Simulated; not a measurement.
# Quasiparticle gap of SiSe2 (1T monolayer), part 2 of 2

Wanted: the gap of SiSe2 (1T monolayer) with a many-body correction, and the time that it takes.

PBE, then G0W0 on it, plane waves, PAW. Known limits of the many-body steps: finite bands, screening cutoff and k mesh; no spin-orbit coupling in G0W0; screening cutoff under 40 eV in some runs; crude mesh.

So far. Step 3 (Bands along the symmetry lines): Over mesh and path the gap is 0.478 eV, from k = (0.150, 0.000, 0.000) to k = (0.500, 0.000, 0.000). The least direct gap found is 1.087 eV, at k = (0.500, 0.000, 0.000).

In doubt: masses and optical values from hybrid runs of this build are listed as unsure (in some of the runs), which bears on the screening that GW takes from such a start.

### Step 4. The quasiparticle correction

G0W0 replaces the xc potential by a self-energy built once from the orbitals of the start. Levels are corrected in the window of bands that the input names, at points of the mesh.

This step: G0W0 on PBE, plane waves, PAW; PAW set soft_1.

Contents of input.yaml:

```yaml
crystal:
  lattice:
    - [3.5082383166, 0.0, 0.0]
    - [-1.7541191583, 3.0382235047, 0.0]
    - [0.0, 0.0, 28.9]
  atoms:
    - { symbol: Si, position: [0.0, 0.0, 0.5] }
    - { symbol: Se, position: [0.3333333333, 0.6666666667, 0.5496987747] }
    - { symbol: Se, position: [0.6666666667, 0.3333333333, 0.4503012253] }
  periodic: [true, true, false]
kpoints:
  mp_grid: { grid: [6, 6, 1] }
hamiltonian:
  xc: pbe
  pseudopotentials: { kind: paw, paw: { folder: soft_1 } }
scf:
  occupations: { method: fixed }
  convergence: { dr2_threshold: 1.0e-10 }
gw:
  n_empty_bands: 597
  ecut_chi: 90.0
  qp_bands: [v2, c2]
  qp_kpoints: band_edges
  screening: { model: contour_deformation }
```

Launch:

```bash
$ dft run input.yaml --threads 4 --pin off --max-ram 17510MiB --backend cpu --events-out ev --progress --plain --runs-dir out
```

Numbers of over 12 decimals in the logs are rounded to 6 here.

Output:

```text
[...]
Crystal: 3 atoms, lattice volume = 308.040 Å³
Basis set: ecut = 420 eV, 5971 PW (Γ)
Bands: 22, of which v1, the nominal top of the filled ones, is band 18 counted from 1 (17 counted from 0)
Symmetry: 12 space group operations
[...]
k-points: 7 of 36
[...]
SCF iter  10: F=-11574.962369 eV  HF=-11574.962369 eV  |F-HF|=1.64e-11  |Δ(HF+E_count)|=   1.13e-9  Δρ=7.67e-8  dr2=6.94e-11  ethr=1.00e-12  ⟨swp⟩=14.9  Hψ=1102  notcnv=0
SCF 1 converged in 10 iterations: F = -11574.962369 eV  dr2 = 6.94e-11
[...]
G₀W₀ screening: q 1/7
[... further progress lines ...]
SCF converged after 10 iterations
Free energy (F): -11574.962369 eV
[...]
Internal energy: -11574.962369 eV  (E = F + TS)
E sigma→0 (E₀):  -11574.962369 eV
Fermi energy:    -5.658350 eV
[...]
--- Band table (eV; the first three rows and the last of 7) ---
  k-point 0: bands = [... 14 lower, -6.1649, -6.1649, -5.9700, -5.9700, -3.4214, -2.1630, -1.3238, -1.3238]
  k-point 1: bands = [... 14 lower, -7.2893, -7.2475, -6.9131, -5.6583, -2.9504, -1.5428 (-1.5428°), -0.6946, -0.3417]
  k-point 2: bands = [... 14 lower, -8.6443, -8.2059, -6.6957, -6.0335, -4.4746, -1.1786, -0.7063, 0.1492]
  k-point 6: bands = [... 14 lower, -10.3674, -9.9419, -6.8620, -6.8620, -3.6133, -0.1435, -0.1435, 0.8923]
  ° read free of the cell's end (the report's vacuum.weakly_bound_levels)
--- G₀W₀: contour deformation, 8 samples at zero and on the imaginary axis and 2 off it, 36 q-points, 597 empty bands' worth ---
  eigenvalues of the whole cell's RPA ε∞ on this k-mesh (on a slab, of 1 + 4πα/V) = 1.1686, 3.3581, 3.3581; static W/v taken at q = 0 is 0.504672
  bands read: the sum over 615 bands ends inside a degenerate multiplet in 1 slot, whose members it reads at an even weight; the widest, k=0: bands 615 to 616 (counted from 1) at 1/2 each
  gw.qp_kpoints: band_edges: 5 of 7 stored k-points solved, in 1 pass; an edge of the gap read off the rows below is read off those points alone
    valence top: of the k-points left out ik 4 came nearest to being solved in a further pass, in band 18 (counted from 1, as in the quasiparticle table): it holds the edge there only if its correction is more favourable than any solved in that band by at least 0.666 eV; those differ by 0.112 eV
    conduction bottom: of the k-points left out ik 5 came nearest to being solved in a further pass, in band 19 (counted from 1, as in the quasiparticle table): it holds the edge there only if its correction is more favourable than any solved in that band by at least 1.407 eV; those differ by 0.149 eV
    ik  band        ε_KS         Σx   Σc(E_QP)       V_xc       Z   E_QP_lin       E_QP  E_QP is
     0    17     -5.9700   -17.2885     1.3388   -15.3594  0.7345    -6.5725    -6.5603  root
     0    18     -5.9700   -17.2885     1.3388   -15.3594  0.7345    -6.5725    -6.5603  root
     0    19     -3.4214   -10.2049    -3.4350   -14.2243  0.7598    -2.8297    -2.8370  root
     0    20     -2.1630    -8.8311    -4.0359   -13.4601  0.7595    -1.5597    -1.5699  root
     1    17     -6.9131   -16.5407     2.0685   -13.6998  0.7221    -7.7139    -7.6856  root
     1    18     -5.6583   -17.5543     1.3219   -15.6314  0.7388    -6.2703    -6.2593  root
     1    19     -2.9504   -10.2402    -3.6375   -14.4214  0.7392    -2.3981    -2.4067  root
     1    20     -1.5428    -7.6150    -3.7094   -11.8420  0.7674    -1.0198    -1.0251  root
     2    17     -6.6957   -16.9043     1.9402   -14.2264  0.7197    -7.4528    -7.4333  root
     2    18     -6.0335   -17.3592     1.4725   -15.2662  0.7328    -6.6679    -6.6539  root
     2    19     -4.4746    -9.5894    -3.2165   -13.2766  0.7502    -3.9983    -4.0040  root
     2    20     -1.1786    -7.4013    -3.9858   -11.8823  0.7600    -0.6773    -0.6833  root
     3    17     -6.8098   -16.7358     1.9169   -14.1006  0.7144    -7.5448    -7.5281  root
     3    18     -6.2546   -17.2961     1.5648   -15.1002  0.7321    -6.9036    -6.8857  root
     3    19     -5.1681    -9.5436    -2.9830   -12.9615  0.7532    -4.7288    -4.7332  root
     3    20     -1.4292    -7.6928    -4.0317   -12.2168  0.7697    -0.9278    -0.9369  root
     6    17     -6.8620   -16.9054     1.9197   -14.2834  0.7148    -7.5793    -7.5642  root
     6    18     -6.8620   -16.9054     1.9197   -14.2834  0.7148    -7.5793    -7.5642  root
     6    19     -3.6133    -9.7433    -3.3818   -13.6281  0.7411    -3.1024    -3.1104  root
     6    20     -0.1435    -7.4819    -4.1991   -12.1899  0.7434     0.3747     0.3653  root
```

Elapsed: 4.6 min, on 4 threads of Arm Neoverse V1, shared host; peak memory 3.7 GiB.

Numbers from this step:

| Property | Result |
| --- | --- |
| bands summed | 615 |
| plane waves in the screening matrix | 615 |
| q-points in the mesh | 36 |
| G0W0 gap over the corrected points | 1.526 eV |
| k of the valence top | 0, 0.1667, 0 |
| k of the conduction bottom | 0, -0.5, 0 |
| starting gap on the mesh | 0.4903 eV |
| Z at the valence top | 0.7388 |
| Z at the conduction bottom | 0.7532 |
| least direct G0W0 gap over the corrected points | 2.153 eV |

Over 5 of 7 irreducible mesh points the G0W0 gap is 1.526 eV, from k = (0.000, 0.167, 0.000) to k = (0.000, -0.500, 0.000). The PBE gap of this run on the mesh is 0.490 eV. The two states that bound the G0W0 gap lie that far apart at the start, so the correction of the gap is 1.526 − 0.490 = +1.036 eV.

Labels follow the order of the start: v1 is the top filled band, c1 the lowest empty one; levels that stay degenerate share a row, the window can cut a multiplet, doubted levels are not marked in this list, bands outside the window were not corrected, and the list may be a part of the corrected levels. The levels before and after the correction (eV, zero at the valence-band top of each column):

```csv
,conduction bottom,valence top
Kohn-Sham,0.49,0.00
G0W0,1.53,0.00
```

```csv
,level,occupation,energy (eV)
Kohn-Sham,(0 0.167 0) v2,2,-1.255
Kohn-Sham,(0 0.167 0) v1,2,0.000
Kohn-Sham,(0 0.167 0) c1,0,2.708
Kohn-Sham,(0 0.167 0) c2,0,4.116
Kohn-Sham,(0 -0.5 0) v2,2,-1.151
Kohn-Sham,(0 -0.5 0) v1,2,-0.596
Kohn-Sham,(0 -0.5 0) c1,0,0.490
Kohn-Sham,(0 -0.5 0) c2,0,4.229
G0W0,(0 0.167 0) v2,2,-1.426
G0W0,(0 0.167 0) v1,2,0.000
G0W0,(0 0.167 0) c1,0,3.853
G0W0,(0 0.167 0) c2,0,5.234
G0W0,(0 -0.5 0) v2,2,-1.269
G0W0,(0 -0.5 0) v1,2,-0.626
G0W0,(0 -0.5 0) c1,0,1.526
G0W0,(0 -0.5 0) c2,0,5.322
```

The parts of the quasiparticle energy for the two states that bound the G0W0 gap, in eV on the run's own scale (QP = start + Σx + Σc − Vxc, with Σc at the quasiparticle energy):

```csv
edge,k,band,start,Σx,Σc,Vxc,Z,QP
valence top,"(0.000, 0.167, 0.000)",18,−5.658,−17.554,1.322,−15.631,0.739,−6.259
conduction bottom,"(0.000, -0.500, 0.000)",19,−5.168,−9.544,−2.983,−12.961,0.753,−4.733
```

### Step 5. Spin-orbit coupling

This run has two-component orbitals with spin-orbit coupling.

This step: DFT, PBE with spin-orbit coupling, plane waves, PAW; PAW set soft_1.

Contents of input.yaml:

```yaml
crystal:
  lattice:
    - [3.5082383166, 0.0, 0.0]
    - [-1.7541191583, 3.0382235047, 0.0]
    - [0.0, 0.0, 28.9]
  atoms:
    - { symbol: Si, position: [0.0, 0.0, 0.5] }
    - { symbol: Se, position: [0.3333333333, 0.6666666667, 0.5496987747] }
    - { symbol: Se, position: [0.6666666667, 0.3333333333, 0.4503012253] }
  periodic: [true, true, false]
kpoints:
  mp_grid: { grid: [9, 9, 1] }
  band_path:
    path:
      - [0, 0, 0]
      - [0.5, 0, 0]
      - [0.3333333333333, 0.3333333333333, 0]
      - [0, 0, 0]
    npoints: 10
hamiltonian:
  xc: pbe
  pseudopotentials: { kind: paw_fr, paw: { folder: soft_1 } }
scf:
  occupations: { method: fermi_dirac, width: 0.02 }
  n_extra_bands: 10
magnetization:
  noncollinear: true
  spin_orbit: true
output:
  eigenvalues: true
  forces: true
  stress: true
```

Output:

```text
[...]
non-collinear run that drives no moment, with spin-orbit: no starting moment large enough to seed its density (crystal.atoms[].spin), no starting occupations that ask for one, no magnetisation constraint and no magnetic field, so the semilocal B_xc is pinned to zero
Crystal: 3 atoms, lattice volume = 308.040 Å³
Basis set: ecut = 420 eV, 5971 PW (Γ), exchange–correlation on 48×48×400 points (8 copies of the dense FFT grid, shifted against one another)
Bands: 46, of which v1, the nominal top of the filled ones, is band 36 counted from 1 (35 counted from 0)
Symmetry: 12 space group operations + 12 with time reversal
[...]
k-points: 12 of 81
Projection manifold: j_resolved (fully-relativistic pseudo-atomic orbitals)
[...]
SCF iter   8: F=-11575.315581 eV  HF=-11575.315581 eV  |F-HF|=1.06e-9  |Δ(HF+E_count)|=   2.45e-7  Δρ=1.15e-6  dr2=3.21e-9  dr2_m=0.00e0 (ungated)  ethr=2.40e-10  |M|=0.00e0 ∫|m|=0.00e0 μB  |m|>n=0.0e0 m-floor=0.0e0 τ_xc=0.0e0  ⟨swp⟩=6.0  Hψ=1174  notcnv=0
SCF 1 converged in 8 iterations: F = -11575.315581 eV  dr2 = 3.21e-9
[...]
SCF converged after 8 iterations
Magnetization: |M| = 0.0000 μB,  M = (+0.0000, +0.0000, +0.0000) μB
Absolute magnetization: 0.0000 μB (∫|m|)
  site 0: m = (+0.0000, +0.0000, +0.0000) μB, |m| = 0.0000 μB  (R = 1.02 Å)
  site 1: m = (+0.0000, +0.0000, +0.0000) μB, |m| = 0.0000 μB  (R = 1.02 Å)
  site 2: m = (+0.0000, +0.0000, +0.0000) μB, |m| = 0.0000 μB  (R = 1.02 Å)
Free energy (F): -11575.315581 eV
[...]
Internal energy: -11575.315581 eV  (E = F + TS)
E sigma→0 (E₀):  -11575.315581 eV
Entropy (-TS):   -0.000000 eV (-0.000 meV/atom)
Fermi energy:    -5.372046 eV
[...]
--- Forces (eV/Å), atoms counted from 1 ---
  atom   1  Si     0.00000000     0.00000000     0.00000000
  atom   2  Se     0.00000000    -0.00000000     0.00722292
  atom   3  Se     0.00000000     0.00000000    -0.00722292
  max |Σ_I F_I| component: 1.16e-18 eV/Å
--- 2D stress c σ (N/m, compression-positive) ---
        0.036269       0.000000       0.000000
        0.000000       0.036269       0.000000
        0.000000       0.000000       0.000000
  P = ½ c Tr σ = 0.0363 N/m
--- Band table (eV; the first three rows and the last of 12) ---
  k-point 0: bands = [... 32 lower, -6.0579, -6.0579, -5.8387, -5.8387, -3.4218, -3.4218, -2.1692, -2.1692, ... 6 higher]
  k-point 1: bands = [... 32 lower, -6.5723, -6.5723, -5.6585, -5.6585, -2.7388, -2.7388, -1.7984 (-1.7984°), -1.7984 (-1.7984°), ... 6 higher]
  k-point 2: bands = [... 32 lower, -6.8380, -6.8380, -5.7540, -5.7540, -3.4670, -3.4670, -1.2662, -1.2662, ... 6 higher]
  k-point 11: bands = [... 32 lower, -6.9085, -6.9085, -6.8318, -6.8318, -3.6193, -3.6193, -0.1522, -0.1522, ... 6 higher]
  ° read free of the cell's end (the report's vacuum.weakly_bound_levels)
```

Wall time 33 s (4 threads); peak memory 1.2 GiB.

This step gave:

| Quantity | Value |
| --- | --- |
| filled bands | 36 |
| gap | 0.4841 eV |
| valence top at | k = (0.150, 0.000, 0.000) |
| conduction bottom at | M |
| least direct gap | 1.076 eV |
| cell height | 28.9 Å |
| thickness between outer atoms | 2.873 Å |
| ionisation potential (top face) | 5.649 eV |
| electron affinity (top face) | 5.165 eV |

Over mesh and path the gap is 0.484 eV, from k = (0.150, 0.000, 0.000) to k = (0.500, 0.000, 0.000). The least direct gap found is 1.076 eV, at k = (0.500, 0.000, 0.000). PBE+SOC against PBE: 0.484 − 0.478 = +0.006 eV. The runs also differ in mesh (6×6×1 and 9×9×1), so how much of this comes from spin-orbit coupling alone is not known.

### Step 6. Side by side

Each gap is the least one over the points named; times are wall times on shared hosts, not benchmarks. A G0W0 time includes the run's own self-consistent start. Rows marked * are further runs, not shown as steps, whose inputs differ from the G0W0 step on the same start in the columns given; solver thresholds can differ too. Symmetry makes (0.500, 0.000, 0.000) and (0.000, -0.500, 0.000) one point.

```csv
level,mesh,"files, cutoff","bands summed, screening",points,gap (eV),valence top,conduction bottom,least direct gap (eV),time
PBE,6×6×1,"soft_1 PAW, 420 eV",-,mesh and path,0.478,"(0.150, 0.000, 0.000)","(0.500, 0.000, 0.000)",1.087,2.6 s
PBE+SOC,9×9×1,"soft_1 PAW, 420 eV",-,mesh and path,0.484,"(0.150, 0.000, 0.000)","(0.500, 0.000, 0.000)",1.076,33 s
G0W0@PBE*,6×6×1,"soft_1 PAW, 420 eV","116, 27 eV",5 of 7 irreducible mesh points,1.304,"(0.000, 0.167, 0.000)","(0.000, -0.500, 0.000)",1.983,17 s
G0W0@PBE*,6×6×1,"soft_1 PAW, 420 eV","295, 54 eV",5 of 7 irreducible mesh points,1.411,"(0.000, 0.167, 0.000)","(0.000, -0.500, 0.000)",2.063,61 s
G0W0@PBE,6×6×1,"soft_1 PAW, 420 eV","615, 90 eV",5 of 7 irreducible mesh points,1.526,"(0.000, 0.167, 0.000)","(0.000, -0.500, 0.000)",2.153,4.6 min
G0W0@PBE*,6×6×1,"soft_1 PAW, 420 eV","1115, 135 eV",5 of 7 irreducible mesh points,1.594,"(0.000, 0.167, 0.000)","(0.000, -0.500, 0.000)",2.205,17 min
G0W0@PBE*,9×9×1,"soft_1 PAW, 420 eV","295, 54 eV",10 of 12 irreducible mesh points,1.550,"(0.000, 0.111, 0.000)","(0.000, 0.444, 0.000)",2.182,3.4 min
G0W0@PBE*,3×3×1,"soft_1 PAW, 420 eV","295, 54 eV",2 of 3 irreducible mesh points,2.076,Γ,"(0.000, 0.333, 0.000)",2.142,15 s
```

### Step 7. Results

```
PBE gap over mesh and path                       : 0.478 eV, from k = (0.150, 0.000, 0.000) to k = (0.500, 0.000, 0.000)
G0W0@PBE gap over 5 of 7 irreducible mesh points : 1.526 eV, from k = (0.000, 0.167, 0.000) to k = (0.000, -0.500, 0.000)
PBE+SOC gap over mesh and path                   : 0.484 eV
GW settings                                      : 6×6×1 mesh, 597 empty bands, screening to 90 eV, PAW set soft_1 files
known limits                                     : finite bands, screening cutoff and k mesh; no spin-orbit coupling in G0W0; screening cutoff under 40 eV in some runs; crude mesh
```

Over 5 of 7 irreducible mesh points the G0W0 gap is 1.526 eV, from k = (0.000, 0.167, 0.000) to k = (0.000, -0.500, 0.000). The PBE gap of this run on the mesh is 0.490 eV. The two states that bound the G0W0 gap lie that far apart at the start, so the correction of the gap is 1.526 − 0.490 = +1.036 eV. The valence state moves by −6.259 − (−5.658) = −0.601 eV and the conduction state by −4.733 − (−5.168) = +0.435 eV, on the run's own scale; with 116 bands the edge states move by +0.026 and +0.839 eV, so the split between the edges depends on the bands and cutoff. Over mesh and path, PBE puts the valence top at k = (0.150, 0.000, 0.000), where no G0W0 correction was computed. The G0W0 gap over the whole zone is therefore not known from this run; at its settings it can only be equal to or under the 1.526 eV found, and no correction is carried over from another point. For the start itself the gap is 0.478 eV over mesh and path and 0.490 eV on the mesh of the G0W0 run. From 116 bands and 27 eV to 1115 bands and 135 eV the gap moves by 1.594 − 1.304 = +0.290 eV (rung by rung 1.304, 1.411, 1.526, 1.594 eV); bands and screening cutoff rise together, so their parts are not told apart. A line in one over the bands through the two highest rungs gives 1.594 + (1.594 − 1.526) × 615 / (1115 − 615) = 1.678 eV, and through the pair below 1.526 + (1.526 − 1.411) × 295 / (615 − 295) = 1.632 eV. The two differ by 0.046 eV, not under the 0.030 eV asked, so the law does not hold well over these rungs and the limit is not known. With the 9×9×1 mesh in place of the 6×6×1 mesh and all else as in the G0W0@PBE row with 295 bands, the gap differs by 1.550 − 1.411 = +0.139 eV, and that of the start by 0.571 − 0.490 = +0.081 eV; an edge lies at another k point, so this need not be the shift of one pair of states. With the 3×3×1 mesh in place of the 6×6×1 mesh and all else as in the G0W0@PBE row with 295 bands, the gap differs by 2.076 − 1.411 = +0.665 eV, and that of the start by 1.473 − 0.490 = +0.983 eV; an edge lies at another k point, so this need not be the shift of one pair of states. G0W0 on other starts in this series, not shown as steps and not all at these settings: 1.805 eV on HSE06 (6×6×1, soft_1 PAW, 295 bands, 54 eV). PBE+SOC against PBE: 0.484 − 0.478 = +0.006 eV. The runs also differ in mesh (6×6×1 and 9×9×1), so how much of this comes from spin-orbit coupling alone is not known. What spin-orbit coupling does to the G0W0 levels was not computed, so no sum with the G0W0 gap is formed. The G0W0 runs are scalar-relativistic. G0W0 is shown with one set of atomic data (soft_1 PAW), so the error from the files is not known here. A screening cutoff under 40 eV is crude: G0W0@PBE with 116 bands at 27 eV. The 3×3×1 mesh is crude for this cell: the images of its supercell lie only 11 Å apart.

[Paths, hosts, dates, memory and timing lines, banners, echoed tables and standing remarks are left out of the program output.]

[Logs are printed without paths, hosts, clocks, repeated set-up lines and the standing remarks that a program may print on its own settings, such as how far it seeks lower states.]

[Runs of the session that timed out or met a known fault of the program may be left out.]

[Cells called generated may have been cut or substituted from an entry of the Crystallography Open Database or the Materials Project.]

[Hosts, paths, dates, database ids (printed as entryN), source tags and the programs' standing remarks are cut or masked in the printed files.]
